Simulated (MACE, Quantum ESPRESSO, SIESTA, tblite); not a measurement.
# Binding in twisted 1T-TiS2 bilayer, 87.80° (78 atoms), from plane waves to learned potentials

How much energy holds the two parts of twisted 1T-TiS2 bilayer, 87.80° (78 atoms) together at one geometry, and how far do cheaper bases, tight binding and learned potentials lie from plane waves?

Results are calculated, not measured.

**1. The cell**

The cell holds 78 atoms (26 Ti and 52 S), with edges of 12.29, 12.29 and 20.86 Å. Recipe: 1T-TiS2 (a = 3.41 Å) under 1T-TiS2 (a = 3.41 Å), bilayer, commensurate cell of 13 unit cells a layer, twist 87.80 deg; facing planes 3.14 Å apart; 12 Å of vacuum; layers as built, displaced by a Gaussian of 0.01 Å. Regions: layer 1, 39 atoms; layer 2, 39 atoms.

**2. The reference input**

Quantum ESPRESSO 7.5: Kohn-Sham DFT, PBE+D3(BJ), SSSP efficiency 1.3.0 pseudopotentials, plane waves. Its input, pw.in, for the unchanged cell:

```
&control
  calculation = 'scf'
  pseudo_dir = './pseudo'
  outdir = './tmp'
  disk_io = 'none'
  tprnfor = .true.
/
&system
  ibrav = 0
  nat = 78
  ntyp = 2
  ecutwfc = 60
  ecutrho = 480
  nosym = .true.
  occupations = 'smearing'
  smearing = 'fd'
  degauss = 0.003675
  vdw_corr = 'dft-d3'
  dftd3_version = 4
  dftd3_threebody = .false.
/
&electrons
  conv_thr = 3.9e-07
  electron_maxstep = 100
  mixing_beta = 0.2
  mixing_mode = 'local-TF'
  diagonalization = 'david'
/
ATOMIC_SPECIES
Ti 47.867 Ti.upf
S 32.060 S.upf
CELL_PARAMETERS angstrom
12.29490 0.00000 0.00000
-6.14745 10.64770 0.00000
0.00000 0.00000 20.86000
ATOMIC_POSITIONS crystal
Ti 0.99845 0.99989 0.35577
S 0.12743 0.17756 0.42470
S 0.18124 0.05307 0.28765
Ti 0.07539 0.30876 0.35571
[... 72 atom lines left out ...]
S 0.96978 0.38707 0.71272
S 0.91801 0.20879 0.57434
K_POINTS gamma
```

```console
$ OMP_NUM_THREADS=1 mpirun -np 2 pw.x -in pw.in > output.txt
```

Wall time 33 min (2 MPI ranks of Arm Neoverse V2, shared host); peak memory 11 GiB; 65 min of CPU time.

It converged with an r.m.s. force component of 0.11 eV/Å.

**3. The levels**

Every level solves the same cells as single points. CPU time is summed over a level's finished runs, on a host shared with the other runs, so it is rough; the force column is the median over cells of the r.m.s. difference of force components from the reference.

```
             level                      basis or training data  k-points  runs finished  CPU time  peak memory (GiB)  force difference (meV/Å)
    QE, PBE+D3(BJ)     plane waves, SSSP efficiency, 60/480 Ry         Γ         3 of 3     2.3 h                 11                 reference
   tblite GFN1-xTB  tight binding with its own dispersion term         Γ         3 of 3         -                  -                       473
MACE MP-0b3 medium          trained on PBE(+U) plane-wave data         -         3 of 3         -                  -                        53
 MACE MPA-0 medium          trained on PBE(+U) plane-wave data         -         3 of 3         -                  -                        69
```

The reference's own r.m.s. force component runs from 101 to 115 meV/Å over these cells.

**4. Interaction energy**

Whole cell less its two parts, each frozen at its place in the whole and solved in the same cell at the same level, so that each level's energy zero cancels. The face is 130.9 Å²; the nearest atoms of the two parts stand 3.16 Å apart.

| level | interaction (eV) | per area (meV/Å²) | with counterpoise (meV/Å²) | pairwise dispersion term (meV/Å²) | the rest (meV/Å²) | net force on the upper part, outwards (eV/Å) |
| --- | --- | --- | --- | --- | --- | --- |
| QE, PBE+D3(BJ) | -3.207 | -24.5 | - | -26.8 | 2.3 | -0.73 |
| tblite GFN1-xTB | -4.175 | -31.9 | - | - | - | -2.56 |
| MACE MP-0b3 medium | 0.123 | 0.9 | - | - | - | 1.32 |
| MACE MPA-0 medium | 0.563 | 4.3 | - | - | - | 1.96 |

The rest is the uncorrected interaction less the dispersion term. Worked for the reference: -59358.2086 eV for the whole, less -29677.4998 and -29677.5015 eV for the parts, leaves -3.2073 eV; over 130.9 Å² that is -24.5 meV/Å², or -0.39 J/m².

**5. Findings**

With plane waves (PBE+D3(BJ)) the parts bind by 24.5 meV/Å² at this geometry: the dispersion term gives -26.8 and the rest 2.3 meV/Å². The reference's net force on the upper part is 0.73 eV/Å towards the lower one, so its minimum lies at another spacing. The net force on the upper part has the other sign in MACE MP-0b3 medium and MACE MPA-0 medium.

The learned potentials give 0.9 (MACE MP-0b3 medium) and 4.3 (MACE MPA-0 medium) meV/Å². They carry no dispersion term, so the fair yardstick is the reference without it, 2.3 meV/Å². tblite GFN1-xTB gives -31.9 meV/Å², 1.3 times the reference.

**Limits.** The parts are frozen, so their deformation isn't counted. The parts also feel their periodic images across the vacuum, and no dipole correction is made. No level relaxed the geometry, so these aren't equilibrium binding energies. The reference has no spin polarisation, so moments on Ti can't form in it, and no Hubbard term. The reference samples only Γ, in a cell whose shortest periodic width is 11 Å. The reference isn't exact: its cutoffs and mesh weren't converged further here. The learned potentials mimic data converged in k, so the sampling error of the reference's coarse mesh counts against them here, while programs on the same mesh share it. Where levels are smeared, the DFT runs use Fermi–Dirac occupations at 580 K (0.05 eV), and energies are free energies.

[Logs are printed without paths, hosts, clocks, repeated set-up lines and the standing remarks that a program may print on its own settings, such as how far it seeks lower states.]

[Hosts, paths, dates, database ids (printed as entryN), source tags and the programs' standing remarks are cut or masked in the printed files.]
